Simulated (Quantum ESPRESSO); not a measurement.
# Near-edge structure at the O K edge of CdH2O2 (P-3m1), part 2 of 4

Aim: the near-edge shape at the O K edge of CdH2O2 (P-3m1), and what the core hole does to it.

Quantum ESPRESSO 7.5; X-ray absorption near-edge structure, plane-wave PAW LDA, one-electron final states by a Lanczos continued fraction.

So far. Step 2 (Ground state of the crystal): The mesh shows a gap of 1.54 eV, so the hole is first treated in a charged cell, without the excited electron. Step 3 (Spectrum without a core hole, O atom 2): Main maxima below 24 eV (height): 4.8 eV (1.68), 7.1 eV (2.50), 10.3 eV (1.80), 13.4 eV (0.91), 17.7 eV (0.69) and 22.1 eV (1.39). A K edge sees empty p states on the absorber.

## 6. The atom with a core hole

Level of this step: all-electron atom with a core hole and its PAW potential, LDA, scalar-relativistic (Quantum ESPRESSO).

The final state has one core electron fewer, so a PAW data set is made for an atom with that hole.

O.lda-n-kjpaw-1sch.ld1.in

```
&input
   title='O', zed=8., rel=1, iswitch=3, dft='PZ',
   config='1s1 2s2 2p5'
/
&inputp
   file_pseudopw='O.lda-n-kjpaw-1sch.UPF', author='',
   lpaw=.true.,
   pseudotype=3,
   lloc=-1,
   rcloc=1.1,
   which_augfun='PSQ',
   rmatch_augfun_nc=.true.,
   nlcc=.true.,
   new_core_ps=.true.,
   rcore=0.7,
   tm=.true.,
   zval=7,
   lgipaw_reconstruction=.true., use_paw_as_gipaw=.true.
/
4
2S  1  0  2.00  0.00  1.00  1.30  0.0
2S  1  0  0.00  1.00  1.00  1.30  0.0
2P  2  1  5.00  0.00  0.90  1.35  0.0
2P  2  1  0.00  0.05  0.90  1.35  0.0
```

Command:

```sh
$ ld1.x < O.lda-n-kjpaw-1sch.ld1.in > O.lda-n-kjpaw-1sch.ld1.out
```

The program printed:

```text
     [... banner and references ...]
PAW data will be used for GIPAW calculation
     --------------------------- All-electron run ----------------------------

     O
     scalar relativistic calculation

     atomic number is  8.00
     dft =PZ   lsd =0 sic =0 latt =0  beta=0.20 tr2=1.0E-14
     Exchange-correlation= PZ
                           (   1   1   0   0   0   0   0)
     mesh =1095 r(mesh) =  99.04343 a.u. xmin = -7.00 dx = 0.01250
     1 Ry =  13.60569312 eV, c = 137.03599908

     n l     nl                  e(Ry)          e(Ha)          e(eV)
     1 0     1S 1( 1.00)       -41.9355       -20.9678      -570.5619
     2 0     2S 1( 2.00)        -1.9275        -0.9637       -26.2246
     2 1     2P 1( 5.00)        -0.8665        -0.4332       -11.7888

     final scf error:  4.0E-15 reached in  24 iterations

     Etot =    -110.050736 Ry,     -55.025368 Ha,   -1497.316544 eV

     Ekin =     109.503055 Ry,      54.751527 Ha,    1489.864957 eV
     Encl =    -270.735536 Ry,    -135.367768 Ha,   -3683.544616 eV
     Eh   =      63.959833 Ry,      31.979916 Ha,     870.217855 eV
     Exc  =     -12.778088 Ry,      -6.389044 Ha,    -173.854739 eV

     normalization and overlap integrals

     s(1S/1S) =  1.000000  <r> =   0.1934  <r2> =    0.0503  r(max) =   0.1266
     s(1S/2S) = -0.000240
     s(2S/2S) =  1.000000  <r> =   1.0741  <r2> =    1.4086  r(max) =   0.8151
     s(2P/2P) =  1.000000  <r> =   1.0981  <r2> =    1.6070  r(max) =   0.7104

     ------------------------ End of All-electron run ------------------------

     --------------------- Generating PAW atomic setup --------------------

      Generating local potential from pseudized AE potential:
      Matching radius rcloc =   1.1000

[...]
(   1   1   0   0   0   0   0)
     mesh =1095 r(mesh) =  99.04343 a.u. xmin = -7.00 dx = 0.01250
     1 Ry =  13.60569312 eV, c = 137.03599908

     n l     nl                  e(Ry)          e(Ha)          e(eV)
[...]
final scf error:  4.0E-15 reached in  24 iterations

     Etot =    -110.050736 Ry,     -55.025368 Ha,   -1497.316544 eV

     Ekin =     109.503055 Ry,      54.751527 Ha,    1489.864957 eV
     Encl =    -270.735536 Ry,    -135.367768 Ha,   -3683.544616 eV
     Eh   =      63.959833 Ry,      31.979916 Ha,     870.217855 eV
     Exc  =     -12.778088 Ry,      -6.389044 Ha,    -173.854739 eV

     normalization and overlap integrals

     s(1S/1S) =  1.000000  <r> =   0.1934  <r2> =    0.0503  r(max) =   0.1266
     s(1S/2S) = -0.000240
     s(2S/2S) =  1.000000  <r> =   1.0741  <r2> =    1.4086  r(max) =   0.8151
     s(2P/2P) =  1.000000  <r> =   1.0981  <r2> =    1.6070  r(max) =   0.7104

     ------------------------ End of All-electron run ------------------------

     ---------------------- Testing the pseudopotential ----------------------

     O
     scalar relativistic calculation

     atomic number is  8.00   valence charge is  7.00
     dft = SLA  PZ   NOGX NOGC   lsd =0 sic =0 latt =0  beta=0.20 tr2=1.0E-14
     mesh =1095 r(mesh) =  99.04343 xmin = -7.00 dx = 0.01250

     n l     nl             e AE (Ry)        e PS (Ry)    De AE-PS (Ry)
     1 0     2S   1( 2.00)       -1.92747       -1.92748        0.00000
     2 1     2P   1( 5.00)       -0.86646       -0.86647        0.00001

     eps = 5.9E-18  iter =  4

     Etot =    -110.050736 Ry,     -55.025368 Ha,   -1497.316544 eV
     Etotps =   -50.907907 Ry,     -25.453954 Ha,    -692.637362 eV

     Ekin =      48.297585 Ry,      24.148792 Ha,     657.122117 eV
     Encl =    -128.150435 Ry,     -64.075217 Ha,   -1743.575486 eV
     Ehrt =      41.723026 Ry,      20.861513 Ha,     567.670689 eV
     Ecxc =     -12.778083 Ry,      -6.389042 Ha,    -173.854681 eV
     (Ecc =      -0.066544 Ry,      -0.033272 Ha,      -0.905381 eV)

     ---------------------- End of pseudopotential test ----------------------
```

The job ended after 0.9 s (1 MPI rank of Intel Xeon Platinum 8488C (Sapphire Rapids), shared host; peak memory 0.12 GiB).

Removing the core electron and adding it to the valence shell costs the free atom 530.6 eV.

## 7. Supercell with FCH, O atom 2

The holes are 5.8 Å apart. The excited electron is left out and a uniform background balances the charge.

scf.in

```
&control
   calculation='scf', prefix='x', pseudo_dir='../pp', outdir='tmp', tprnfor=.true.
/
&system
   ibrav=0, nat=15, ntyp=4, nbnd=43
   ecutwfc=50, ecutrho=560
   occupations='fixed'
   tot_charge=1
/
&electrons
   conv_thr=1.5e-07, electron_maxstep=120
   mixing_beta=0.5
/
ATOMIC_SPECIES
Cd 1.0 Cd.lda-n-kjpaw.UPF
O0 1.0 O.lda-n-kjpaw-1sch.UPF
O 1.0 O.lda-n-kjpaw.UPF
H 1.0 H.lda-n-kjpaw.UPF
CELL_PARAMETERS angstrom
  -3.51552596 0.00000000 4.64297929
  1.75776298 3.04453479 4.64297929
  -1.75776298 3.04453479 -4.64297929
ATOMIC_POSITIONS crystal
Cd   0.00000000 0.00000000 0.00000000
Cd   0.33333333 0.33333333 0.66666667
Cd   0.66666667 0.66666667 0.33333333
O0   0.08020933 0.41354267 0.25312400
O    0.41354267 0.74687600 0.91979067
O    0.74687600 0.08020933 0.58645733
O    0.91979067 0.58645733 0.74687600
O    0.25312400 0.91979067 0.41354267
O    0.58645733 0.25312400 0.08020933
H    0.14967976 0.48301309 0.18365357
H    0.48301309 0.81634643 0.85032024
H    0.81634643 0.14967976 0.51698691
H    0.85032024 0.51698691 0.81634643
H    0.18365357 0.85032024 0.48301309
H    0.51698691 0.18365357 0.14967976
K_POINTS automatic
4 4 4 0 0 0
```

Command:

```sh
$ OMP_NUM_THREADS=1 mpirun --oversubscribe --bind-to none -np 4 pw.x -nk 4 -in scf.in > scf.out
```

The program printed:

```text
     [... banner and references ...]
[banner, memory and clock lines left out]
using ibrav=0 with symmetry is DISCOURAGED, use correct ibrav instead

     G-vector sticks info

     bravais-lattice index     =            0
     lattice parameter (alat)  =      11.0053  a.u.
     unit-cell volume          =    1006.0646 (a.u.)^3
     number of atoms/cell      =           15
     number of atomic types    =            4
     number of electrons       =        78.00
     number of Kohn-Sham states=           43
     kinetic-energy cutoff     =      50.0000  Ry
     charge density cutoff     =     560.0000  Ry
     scf convergence threshold =      1.5E-07
     mixing beta               =       0.5000
     number of iterations used =            8  plain     mixing
     Exchange-correlation= SLA  PZ   NOGX NOGC
                           (   1   1   0   0   0   0   0)

     celldm(1)=  11.005311  celldm(2)=   0.000000  celldm(3)=   0.000000
     celldm(4)=   0.000000  celldm(5)=   0.000000  celldm(6)=   0.000000

     crystal axes: (cart. coord. in units of alat)
               a(1) = (  -0.603652   0.000000   0.797248 )
               a(2) = (   0.301826   0.522778   0.797248 )
               a(3) = (  -0.301826   0.522778  -0.797248 )

     reciprocal axes: (cart. coord. in units 2 pi/alat)
               b(1) = ( -1.104389 -0.000000  0.418105 )
               b(2) = (  0.552194  0.956429  0.418105 )
               b(3) = ( -0.552194  0.956429 -0.418105 )

     PseudoPot. #1 for Cd:     Pseudo is Projector augmented-wave + core cor, Zval = 12.0

     ../pp/O.lda-n-kjpaw-1sch.UPF
     Pseudo is Projector augmented-wave + core cor, Zval =  7.0
     Shape of augmentation charge: PSQ
[...]
ethr =  7.22E-10,  avg # of iterations =  1.0

     total energy              =   -1377.51598011 Ry
     estimated scf accuracy    <       0.00000042 Ry

     iteration # 15     ecut=    50.00 Ry     beta= 0.50
     Davidson diagonalization with overlap
     ethr =  5.36E-10,  avg # of iterations =  4.0

     End of self-consistent calculation

          k = 0.0000 0.0000 0.0000 (  5995 PWs)   bands (ev):

   -18.7028 -13.4622 -12.9357 -12.9357 -12.8686 -12.6048  -5.9992  -3.3165
    -3.3165  -2.6846  -1.9730  -1.9730  -1.8976  -1.5851  -1.5851  -1.4154
    -1.3733  -1.0736  -1.0736  -1.0007  -1.0007  -0.8958  -0.8958  -0.8928
    -0.1879   0.2566   0.3856   0.3856   0.4401   1.6412   1.6412   2.8628
     2.8628   3.2719   3.5846   3.6243   3.6243   4.1718   4.1718   5.8292
    10.4568  10.8711  10.8712

     [... bands of 13 further k-points ...]

     highest occupied, lowest unoccupied level (ev):     4.4483    5.8292

!    total energy              =   -1377.51598024 Ry
     total all-electron energy =    -34404.017839 Ry
     estimated scf accuracy    <       0.00000004 Ry

     The total energy is the sum of the following terms:
     one-electron contribution =    -175.44066813 Ry
     hartree contribution      =     149.43001415 Ry
     xc contribution           =    -117.13060273 Ry
     ewald contribution        =    -359.27858024 Ry
     one-center paw contrib.   =    -875.09614329 Ry

     convergence has been achieved in  15 iterations

     Forces acting on atoms (cartesian axes, Ry/au):

     atom    1 type  1   force =     0.00105795   -0.05134493   -0.03283699
     atom    2 type  1   force =    -0.04499499    0.02475625   -0.03283699
     atom    3 type  1   force =     0.04393704    0.02658868   -0.03283699
[...]
atom   14 type  4   force =     0.00330540    0.01642464   -0.02740393
     atom   15 type  4   force =    -0.01587686   -0.00534976   -0.02740393

     Total force =     0.176750     Total SCF correction =     0.000520

     XML data file, charge density, pseudopotentials, collected wavefunctions
```

Wall time 43 s (4 MPI ranks); peak memory 0.39 GiB; 2.9 min of CPU time.

Energy with the hole: -468090.509 eV, cores included.

[end of part 2 of 4]

[Banner, clock and machine lines of the logs are left out without a mark of their own.]

[Logs are printed without paths, hosts, clocks, repeated set-up lines and the standing remarks that a program may print on its own settings, such as how far it seeks lower states.]

[Hosts, paths, dates, database ids (printed as entryN), source tags and the programs' standing remarks are cut or masked in the printed files.]

[Lists of maxima count a maximum above −3 eV only where it reaches 4 % of the highest in the window and stands out from its surroundings by 2 % of it (1.5 % where it reaches 55 %); shoulders and weaker maxima are passed over, and of the rest the first, up to two pre-edge ones and the few strongest are named.]
